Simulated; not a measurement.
## Simulated STM of Ag(100)-c(2x2)-As, hollow site

Aim: Tersoff-Hamann images and vacuum spectra of Ag(100)-c(2x2)-As, hollow site.

Main program and level: unnamed code; plane-wave DFT, PBE-D3(BJ), built-in PAW, in the first sound run; inputs show where later runs differ.

## 1. Starting point

The cell holds 9 atoms: 8 Ag and 1 As. Cell: a = 4.090 Å, b = 4.090 Å, c = 24.886 Å, α = 90.0°, β = 90.0°, γ = 90.0°. Vacuum lies along c.

## 2. Relaxation

The structure is relaxed first, because levels and dipoles at a surface follow the positions of the outer atoms.

input.yaml reads:

```yaml
crystal:
  lattice:
    - [4.09, 0.0, 0.0]
    - [0.0, 4.09, 0.0]
    - [0.0, 0.0, 24.8861022243]
  atoms:
    - { symbol: Ag, position: [0.0, 0.5, 0.3415560992] }
    - { symbol: Ag, position: [0.5, 0.0, 0.3415560992] }
    - { symbol: Ag, position: [0.0, 0.0, 0.4237304784] }
    - { symbol: Ag, position: [0.5, 0.5, 0.4237304784] }
    - { symbol: Ag, position: [0.0, 0.5, 0.5059048575] }
    - { symbol: Ag, position: [0.5, 0.0, 0.5059048575] }
    - { symbol: Ag, position: [0.0, 0.0, 0.5880792367] }
    - { symbol: Ag, position: [0.5, 0.5, 0.5880792367] }
    - { symbol: As, position: [0.5, 0.0, 0.6584439008] }
kpoints:
  mp_grid: { grid: [7, 7, 1] }
hamiltonian:
  xc: pbe
  dispersion: d3bj
scf:
  occupations: { method: fermi_dirac, width: 0.1 }
  convergence: { dr2_threshold: 1.0e-08 }
efield:
  axis: 3
  dipole_correction: true
  ramp_position: 0.97
  ramp_width: 0.06
relax:
  f_tol: 0.015
  max_steps: 90
  constraints: [{ sites: [0, 1, 2, 3] }]
output:
  write_potential: true
  write_density: true
  volumetric_format: npy
```

Launch:

```sh
> dft run input.yaml --threads 4 --pin off --max-ram 6144MiB --backend cpu --events-out ev --progress --plain --runs-dir out
```

Numbers of over 12 decimals in the logs are rounded to 6 here.

Log:

```text
Engine: dft, x86_64-unknown-linux-gnu
Pseudopotentials: kind: paw
Pseudopotential: Ag, paw, valence charge 19, recommended cutoff 420 eV (normal), Ag.paw
Pseudopotential: As, paw, valence charge 15, recommended cutoff 420 eV (normal), As.paw
Functional definition: PBE
  parameter kappa = 0.804
  parameter beta = 0.066725
  exchange = pbe_x(kappa = kappa, mu = beta*pi^2/3)
  correlation = pbe_c(beta = beta)
Crystal: 9 atoms, lattice volume = 416.297 Å³
Basis set: ecut = 420 eV, 8123 PW (Γ), exchange–correlation on 60×60×360 points (8 copies of the dense FFT grid, shifted against one another)
Bands: 101, of which v1, the nominal top of the filled ones, is band 84 counted from 1 (83 counted from 0)
Symmetry: 8 space group operations
Space group: P4mm (ITA 99), of the structure as read, at distance tolerance 7.5e-5 Å
k-points: 10 of 49
Non-local potential: Ag, projectors of the file, l = 0: 3, l = 1: 2, l = 2: 2, l = 3: 1
Non-local potential: As, projectors of the file, l = 0: 2, l = 1: 2, l = 2: 3, l = 3: 1
PAW form: soft (Blöchl's): semilocal exchange-correlation on the pseudo side does not see the compensation charge
PAW one-centre angular grid: Ag, 590 points (default); XC on 64 Gauss nodes
PAW one-centre angular grid: As, 590 points (default); XC on 64 Gauss nodes
Initial density: superposition of atomic densities (neutral atoms: chi_scale 0, normalization atom), corrected by the library's trained network
Initial wavefunctions: pseudopotential atomic-orbital guess
Functional: x = pbe(κ = 0.804, μ = 0.219515), c = pbe(β = 0.066725)
SCF iter   1: F=—  HF=-65582.461966 eV  |F-HF|=—  |Δ(HF+E_count)|=         —  Δρ=1.27e-3  dr2=2.71e-2  ethr=1.77e-3  p=-0.064 e·Å  D=-2.76e-2 V/Å  ΔV_dip=0.69 eV  dr2_dipole=7.22e-3  V_vac-E_F(+/−)=4.88/4.19 eV  ⟨swp⟩=6.8  Hψ=4087  notcnv=0  defer=32
efield: sawtooth ramp at fractional position 0.9700 (set: `efield.ramp_position`, or a place that a band, a saddle search or an elastic batch's reference lends), width 0.0600; the density the first Hamiltonian is built on has a dipole p = -0.064 e·Å; the dipole correction subtracts the counter field D = -2.76e-2 V/Å, which shifts the + side's vacuum level by +0.69 eV against the − side's; the planar-averaged density in the ramp window peaks in size at 7.4e-6 e/Å³
preconditioner: auto → LDOS  [metal: Δε(μ)=0.133 eV  Ē_g=9.168 eV  σ=0.100 eV  W_gap=0.31  n_scr=106 (ndim 8)  ℏωp=17.6 eV  f_vac=0.577  D(μ)=4.04/eV (n_scr^D=10)  β→1.0]
SCF iter   2: F=—  HF=-65582.472122 eV  |F-HF|=—  |Δ(HF+E_count)|=   1.02e-2  Δρ=1.02e-3  dr2=4.56e-3  ethr=1.63e-5  p=-0.060 e·Å  D=-2.63e-2 V/Å  ΔV_dip=0.65 eV  dr2_dipole=1.91e-6  V_vac-E_F(+/−)=4.92/4.27 eV  ⟨swp⟩=2.4  Hψ=2087  notcnv=0  defer=63
SCF iter   3: F=—  HF=-65582.471504 eV  |F-HF|=—  |Δ(HF+E_count)|=   6.18e-4  Δρ=6.30e-4  dr2=1.87e-3  ethr=2.73e-6  p=-0.060 e·Å  D=-2.63e-2 V/Å  ΔV_dip=0.65 eV  dr2_dipole=1.33e-4  V_vac-E_F(+/−)=4.93/4.27 eV  ⟨swp⟩=2.0  Hψ=1805  notcnv=0  defer=63
SCF iter   4: F=—  HF=-65582.471169 eV  |F-HF|=—  |Δ(HF+E_count)|=   3.35e-4  Δρ=1.53e-4  dr2=2.16e-4  ethr=1.12e-6  p=-0.061 e·Å  D=-2.64e-2 V/Å  ΔV_dip=0.66 eV  dr2_dipole=2.54e-5  V_vac-E_F(+/−)=4.93/4.27 eV  ⟨swp⟩=2.0  Hψ=1469  notcnv=0  defer=63
SCF iter   5: F=—  HF=-65582.471155 eV  |F-HF|=—  |Δ(HF+E_count)|=   1.36e-5  Δρ=5.61e-5  dr2=2.12e-5  ethr=1.30e-7  p=-0.061 e·Å  D=-2.65e-2 V/Å  ΔV_dip=0.66 eV  dr2_dipole=1.21e-6  V_vac-E_F(+/−)=4.94/4.28 eV  ⟨swp⟩=2.1  Hψ=1503  notcnv=0  defer=63
SCF iter   6: F=—  HF=-65582.471167 eV  |F-HF|=—  |Δ(HF+E_count)|=   1.24e-5  Δρ=1.47e-5  dr2=1.61e-6  ethr=1.27e-8  p=-0.061 e·Å  D=-2.66e-2 V/Å  ΔV_dip=0.66 eV  dr2_dipole=4.17e-9  V_vac-E_F(+/−)=4.94/4.28 eV  ⟨swp⟩=2.0  Hψ=1579  notcnv=0  defer=63
SCF iter   7: F=—  HF=-65582.471496 eV  |F-HF|=—  |Δ(HF+E_count)|=   3.29e-4  Δρ=6.66e-6  dr2=2.37e-7  ethr=9.62e-10  p=-0.061 e·Å  D=-2.66e-2 V/Å  ΔV_dip=0.66 eV  dr2_dipole=1.74e-8  V_vac-E_F(+/−)=4.94/4.28 eV  ⟨swp⟩=2.0  Hψ=1782  notcnv=0  defer=63
SCF iter   8: F=—  HF=-65582.471496 eV  |F-HF|=—  |Δ(HF+E_count)|=   3.79e-8  Δρ=2.52e-6  dr2=2.65e-8  ethr=1.42e-10  p=-0.061 e·Å  D=-2.67e-2 V/Å  ΔV_dip=0.66 eV  dr2_dipole=1.06e-9  V_vac-E_F(+/−)=4.94/4.28 eV  ⟨swp⟩=2.0  Hψ=1734  notcnv=0  defer=63
SCF iter   9: F=-65582.471496 eV  HF=-65582.471496 eV  |F-HF|=1.49e-8  |Δ(HF+E_count)|=   2.12e-8  Δρ=7.94e-7  dr2=1.87e-9  ethr=5.99e-12  p=-0.061 e·Å  D=-2.67e-2 V/Å  ΔV_dip=0.66 eV  dr2_dipole=4.70e-11  V_vac-E_F(+/−)=4.94/4.28 eV  ⟨swp⟩=9.0  Hψ=5960  notcnv=0
SCF 1 converged in 9 iterations: F = -65582.471496 eV  dr2 = 1.87e-9
  greatest PAW one-centre occupation: 1.000 electrons in one spin orbital (limit 2), on the Ag atom at site 6 (counted from 0), in its partial waves of l = 0
relax step   1: F+E_penalty+E_count = -65582.47149617 eV  Δ(F+E_penalty+E_count) = +0.000e0 eV  max|allowed force component| = 7.964e-1 eV/Å  Δτ_max = 0.0000 Å  (9 SCF iters, accepted)
Initial density: handed on by an earlier stage of this run
Initial wavefunctions: those handed on with the density
iter 1 solved again at ethr=2.53e-5 eV; its pass at ethr=3.10e-3 eV (dr2=4.22e-2 eV) is discarded
SCF iter   1: F=—  HF=-65582.546108 eV  |F-HF|=—  |Δ(HF+E_count)|=         —  Δρ=2.95e-3  dr2=3.28e-2  ethr=2.53e-5  p=-0.061 e·Å  D=-2.67e-2 V/Å  ΔV_dip=0.66 eV  dr2_dipole=1.28e-4  V_vac-E_F(+/−)=4.92/4.26 eV  ⟨swp⟩=2.0  Hψ=3815  notcnv=0  defer=66
efield: sawtooth ramp at fractional position 0.9700 (set: `efield.ramp_position`, or a place that a band, a saddle search or an elastic batch's reference lends), width 0.0600; the density the first Hamiltonian is built on has a dipole p = -0.061 e·Å; the dipole correction subtracts the counter field D = -2.67e-2 V/Å, which shifts the + side's vacuum level by +0.66 eV against the − side's; the planar-averaged density in the ramp window peaks in size at 7.8e-7 e/Å³
preconditioner: auto → LDOS  [metal: Δε(μ)=0.009 eV  Ē_g=9.274 eV  σ=0.100 eV  W_gap=0.02  n_scr=106 (ndim 8)  ℏωp=17.6 eV  f_vac=0.582  D(μ)=4.28/eV (n_scr^D=10)  β→1.0]
SCF iter   2: F=—  HF=-65582.543093 eV  |F-HF|=—  |Δ(HF+E_count)|=   3.01e-3  Δρ=9.72e-4  dr2=5.20e-3  ethr=1.97e-5  p=-0.060 e·Å  D=-2.61e-2 V/Å  ΔV_dip=0.65 eV  dr2_dipole=1.04e-3  V_vac-E_F(+/−)=4.89/4.24 eV  ⟨swp⟩=2.5  Hψ=1531  notcnv=0  defer=66
SCF iter   3: F=—  HF=-65582.542584 eV  |F-HF|=—  |Δ(HF+E_count)|=   5.09e-4  Δρ=5.97e-4  dr2=1.94e-3  ethr=3.11e-6  p=-0.059 e·Å  D=-2.55e-2 V/Å  ΔV_dip=0.63 eV  dr2_dipole=9.25e-5  V_vac-E_F(+/−)=4.88/4.24 eV  ⟨swp⟩=2.0  Hψ=1849  notcnv=0  defer=66
[...]
SCF iter   4: F=—  HF=-65582.543803 eV  |F-HF|=—  |Δ(HF+E_count)|=   4.45e-5  Δρ=2.67e-5  dr2=3.93e-6  ethr=1.13e-8  p=-0.057 e·Å  D=-2.49e-2 V/Å  ΔV_dip=0.62 eV  dr2_dipole=1.36e-7  V_vac-E_F(+/−)=4.86/4.24 eV  ⟨swp⟩=2.7  Hψ=1722  notcnv=0  defer=66
SCF iter   5: F=—  HF=-65582.544104 eV  |F-HF|=—  |Δ(HF+E_count)|=   3.01e-4  Δρ=9.71e-6  dr2=7.12e-7  ethr=2.35e-9  p=-0.057 e·Å  D=-2.49e-2 V/Å  ΔV_dip=0.62 eV  dr2_dipole=6.80e-8  V_vac-E_F(+/−)=4.86/4.24 eV  ⟨swp⟩=2.1  Hψ=1732  notcnv=0  defer=66
SCF iter   6: F=—  HF=-65582.544105 eV  |F-HF|=—  |Δ(HF+E_count)|=   1.26e-7  Δρ=3.62e-6  dr2=1.67e-7  ethr=4.26e-10  p=-0.057 e·Å  D=-2.49e-2 V/Å  ΔV_dip=0.62 eV  dr2_dipole=2.39e-8  V_vac-E_F(+/−)=4.86/4.24 eV  ⟨swp⟩=2.0  Hψ=1402  notcnv=0  defer=66
SCF iter   7: F=—  HF=-65582.544105 eV  |F-HF|=—  |Δ(HF+E_count)|=   2.99e-8  Δρ=9.11e-7  dr2=1.14e-8  ethr=9.99e-11  p=-0.057 e·Å  D=-2.49e-2 V/Å  ΔV_dip=0.62 eV  dr2_dipole=2.85e-9  V_vac-E_F(+/−)=4.86/4.24 eV  ⟨swp⟩=2.0  Hψ=1409  notcnv=0  defer=66
SCF iter   8: F=-65582.544105 eV  HF=-65582.544105 eV  |F-HF|=3.64e-9  |Δ(HF+E_count)|=   3.14e-9  Δρ=3.09e-7  dr2=6.17e-10  ethr=5.99e-12  p=-0.057 e·Å  D=-2.49e-2 V/Å  ΔV_dip=0.62 eV  dr2_dipole=9.08e-11  V_vac-E_F(+/−)=4.86/4.24 eV  ⟨swp⟩=8.2  Hψ=5719  notcnv=0
SCF 3 converged in 8 iterations: F = -65582.544105 eV  dr2 = 6.17e-10
relax step   3: F+E_penalty+E_count = -65582.54410465 eV  Δ(F+E_penalty+E_count) = -1.578e-3 eV  max|allowed force component| = 2.088e-2 eV/Å  Δτ_max = 0.0189 Å  (8 SCF iters, accepted)
SCF iter   1: F=—  HF=-65582.543792 eV  |F-HF|=—  |Δ(HF+E_count)|=         —  Δρ=1.11e-4  dr2=3.12e-5  ethr=1.70e-7  p=-0.057 e·Å  D=-2.49e-2 V/Å  ΔV_dip=0.62 eV  dr2_dipole=3.46e-7  V_vac-E_F(+/−)=4.86/4.24 eV  ⟨swp⟩=3.0  Hψ=2336  notcnv=0  defer=66
efield: sawtooth ramp at fractional position 0.9700 (set: `efield.ramp_position`, or a place that a band, a saddle search or an elastic batch's reference lends), width 0.0600; the density the first Hamiltonian is built on has a dipole p = -0.057 e·Å; the dipole correction subtracts the counter field D = -2.49e-2 V/Å, which shifts the + side's vacuum level by +0.62 eV against the − side's; the planar-averaged density in the ramp window peaks in size at 8.1e-7 e/Å³
preconditioner: auto → LDOS  [metal: Δε(μ)=0.024 eV  Ē_g=9.266 eV  σ=0.100 eV  W_gap=0.06  n_scr=106 (ndim 8)  ℏωp=17.6 eV  f_vac=0.582  D(μ)=4.29/eV (n_scr^D=10)  β→1.0]
SCF iter   2: F=—  HF=-65582.543858 eV  |F-HF|=—  |Δ(HF+E_count)|=   6.56e-5  Δρ=6.01e-5  dr2=2.56e-5  ethr=1.87e-8  p=-0.057 e·Å  D=-2.49e-2 V/Å  ΔV_dip=0.62 eV  dr2_dipole=2.19e-6  V_vac-E_F(+/−)=4.87/4.25 eV  ⟨swp⟩=2.1  Hψ=1932  notcnv=0  defer=66
SCF iter   3: F=—  HF=-65582.543892 eV  |F-HF|=—  |Δ(HF+E_count)|=   3.44e-5  Δρ=1.30e-5  dr2=1.02e-6  ethr=1.54e-8  p=-0.057 e·Å  D=-2.49e-2 V/Å  ΔV_dip=0.62 eV  dr2_dipole=1.83e-7  V_vac-E_F(+/−)=4.87/4.25 eV  ⟨swp⟩=2.0  Hψ=1682  notcnv=0  defer=66
SCF iter   4: F=—  HF=-65582.544198 eV  |F-HF|=—  |Δ(HF+E_count)|=   3.06e-4  Δρ=6.57e-6  dr2=2.65e-7  ethr=6.10e-10  p=-0.057 e·Å  D=-2.49e-2 V/Å  ΔV_dip=0.62 eV  dr2_dipole=2.71e-8  V_vac-E_F(+/−)=4.87/4.25 eV  ⟨swp⟩=3.0  Hψ=1735  notcnv=0  defer=66
SCF iter   5: F=—  HF=-65582.544198 eV  |F-HF|=—  |Δ(HF+E_count)|=   1.49e-8  Δρ=2.63e-6  dr2=5.73e-8  ethr=1.59e-10  p=-0.057 e·Å  D=-2.50e-2 V/Å  ΔV_dip=0.62 eV  dr2_dipole=1.10e-8  V_vac-E_F(+/−)=4.87/4.25 eV  ⟨swp⟩=2.0  Hψ=1566  notcnv=0  defer=66
SCF iter   6: F=-65582.544198 eV  HF=-65582.544198 eV  |F-HF|=1.89e-9  |Δ(HF+E_count)|=   5.53e-9  Δρ=5.05e-7  dr2=4.16e-9  ethr=5.99e-12  p=-0.057 e·Å  D=-2.50e-2 V/Å  ΔV_dip=0.62 eV  dr2_dipole=8.49e-10  V_vac-E_F(+/−)=4.87/4.25 eV  ⟨swp⟩=7.2  Hψ=6410  notcnv=0
SCF 4 converged in 6 iterations: F = -65582.544198 eV  dr2 = 4.16e-9
relax step   4: F+E_penalty+E_count = -65582.54419782 eV  Δ(F+E_penalty+E_count) = -9.316e-5 eV  max|allowed force component| = 2.042e-3 eV/Å  Δτ_max = 0.0051 Å  (6 SCF iters, accepted)
NSCF: frozen V_eff on 10 k-points
the band table was solved once a step of the walk had ended and its energy, with any forces and stress, was formed, with the checks that follow a solve (5330 applications of the Hamiltonian). They found nothing against the state; the energy, forces and stress were not computed again (output.eigenvalues in the input reference)
WARN: The output density's exchange-correlation potential varies sharply where the density is thin. Do not read a vacuum level from v_tot or v_xc, or from such a field of the output density. On a cell that repeats whose density bears no net charge and no dipole along the vacuum's axis use v_es (v_loc + v_h of the components); under efield.dipole_correction with no amplitude use v_es + v_field, which holds any externa [...]
SCF converged after 6 iterations
Free energy (F): -65582.544198 eV
Harris-Foulkes:  -65582.544198 eV  (|F-HF|=1.89e-9)
Internal energy: -65582.409333 eV  (E = F + TS)
E sigma→0 (E₀):  -65582.476766 eV
Entropy (-TS):   -0.134865 eV (-14.985 meV/atom)
Fermi energy:    3.390526 eV
Dipole field:    D = -0.024984 V/Å  (p = -0.057478 e·Å, saw-weighted, corrected)
Work function:   Φ+ = 4.8667 eV   Φ− = 4.2449 eV
Levels:          The Fermi level and band energies are counted from a zero that moves with the ramp; work functions are not
--- Per-component energies (eV) ---
  E_band       = -4322.997949
  E_kinetic    = 4320.492691
  E_local      = -276770.053003  (includes V_loc(G=0)·N_el)
  E_nonlocal   = -31.187481
  E_hartree    = 136587.426833
  E_xc         = -1556.601044
  E_vxc        = -1956.113005  (∫ρ·V_xc dr)
  E_paw        = -33050.564132  (= ΣΔE_a)
  E_vpaw       = -3059.110420  (= ΣTr[D̂ρ^β])
  E_aug_tail   = 0.002609  (compensation charges beyond the density's cutoff)
  E_efield     = 0.000718  (sawtooth field / dipole correction)
  E_vefield    = -1.911171  (∫n·V_field dr)
  E_ewald      = 104921.994931
  E_disp       = -3.921455  (pairwise vdW)
  E_smearing   = -0.134865  (= −TS)
  E_closure    = -0.000000  (closes the sum)
  Σ components = -65582.544198   (vs F -65582.544198, Δ=0.00e0)
--- Forces (eV/Å), atoms counted from 1 ---
  atom   1  Ag    -0.00000000     0.00000000     0.03778734
  atom   2  Ag    -0.00000000     0.00000000     0.11417847
  atom   3  Ag     0.00000000     0.00000000    -0.07623360
  atom   4  Ag     0.00000000     0.00000000    -0.07623360
  atom   5  Ag    -0.00000000     0.00000000    -0.00011466
  atom   6  Ag     0.00000000     0.00000000     0.00204161
  atom   7  Ag     0.00000000     0.00000000    -0.00016571
  atom   8  Ag     0.00000000     0.00000000    -0.00016571
  atom   9  As    -0.00000000     0.00000000    -0.00109313
  max |Σ_I F_I| component: 9.93e-7 eV/Å
--- Band table (eV; the first three rows and the last of 10) ---
  k-point 0: bands = [... 80 lower, 0.9401, 3.0819, 3.5306, 3.5306, 4.4456, 6.1730, 6.1730, 6.9318, ... 13 higher]
  k-point 1: bands = [... 80 lower, 1.2933, 2.7043, 3.3033, 3.7575, 4.8066, 4.9135, 6.5888, 6.7437, ... 13 higher]
  k-point 2: bands = [... 80 lower, 1.2577, 2.0067, 3.0223, 3.7662, 4.1618, 4.8590, 5.6932, 6.8404, ... 13 higher]
  k-point 9: bands = [... 80 lower, 1.9042, 1.9523, 2.7751, 3.0104, 3.1162, 3.7553, 3.9376, 4.4532, ... 13 higher]
--- Relaxed structure (4 steps of the walk, 4 accepted, 0 SCFs on fresh bases) ---
  F+E_penalty+E_count = -65582.54419782 eV   max|allowed force component| = 2.042e-3 eV/Å
  atoms:
    - { symbol: Ag, position: [0.0, 0.5, 0.3415560992] }
    - { symbol: Ag, position: [0.5, 0.0, 0.3415560992] }
    - { symbol: Ag, position: [0.0, 0.0, 0.4237304784] }
    - { symbol: Ag, position: [0.5, 0.5, 0.4237304784] }
    - { symbol: Ag, position: [0, 0.5, 0.504242] }
    - { symbol: Ag, position: [0.5, 0.0, 0.505930] }
    - { symbol: Ag, position: [0, 0.0, 0.588522] }
    - { symbol: Ag, position: [0.5, 0.5, 0.588522] }
    - { symbol: As, position: [0.5, 0.0, 0.652390] }
```

It took 26 s on 4 threads of Intel Xeon Platinum 8488C (Sapphire Rapids), shared host; peak memory 1.3 GiB; 1.7 min of CPU time.

Relaxation path:

```csv
step,energy less that of the first step (eV),largest force component (eV/Å)
1,0.0000,0.7964
2,-0.0710,0.1011
3,-0.0726,0.0209
4,-0.0727,0.0020
```

The run keeps the 8 symmetry operations that it works with, so distortions that break them were not tested.

The atoms that moved most (Å):

```csv
atom,dx,dy,dz,length
As9,0.000,0.000,-0.151,0.151
Ag5,0.000,0.000,-0.041,0.041
Ag8,0.000,0.000,0.011,0.011
Ag7,0.000,0.000,0.011,0.011
```

This step gave:

```yaml
energy_at_zero_smearing: -65582.4768 eV
work_function_upper_face: 4.867 eV
work_function_lower_face: 4.245 eV
dipole_along_the_normal: -0.05748 e·Å
step_between_the_vacuum_levels: 0.6218 eV
```

The relaxation took 4 steps and lowered the energy by 0.073 eV; the largest force on the free atoms ends at 0.0020 eV/Å.

The work function of the upper face is 4.87 eV.

[end of part 1 of 3]

[Logs are printed without paths, hosts, clocks, repeated set-up lines and the standing remarks that a program may print on its own settings, such as how far it seeks lower states.]

[Hosts, paths, dates, database ids (printed as entryN), source tags and the programs' standing remarks are cut or masked in the printed files.]
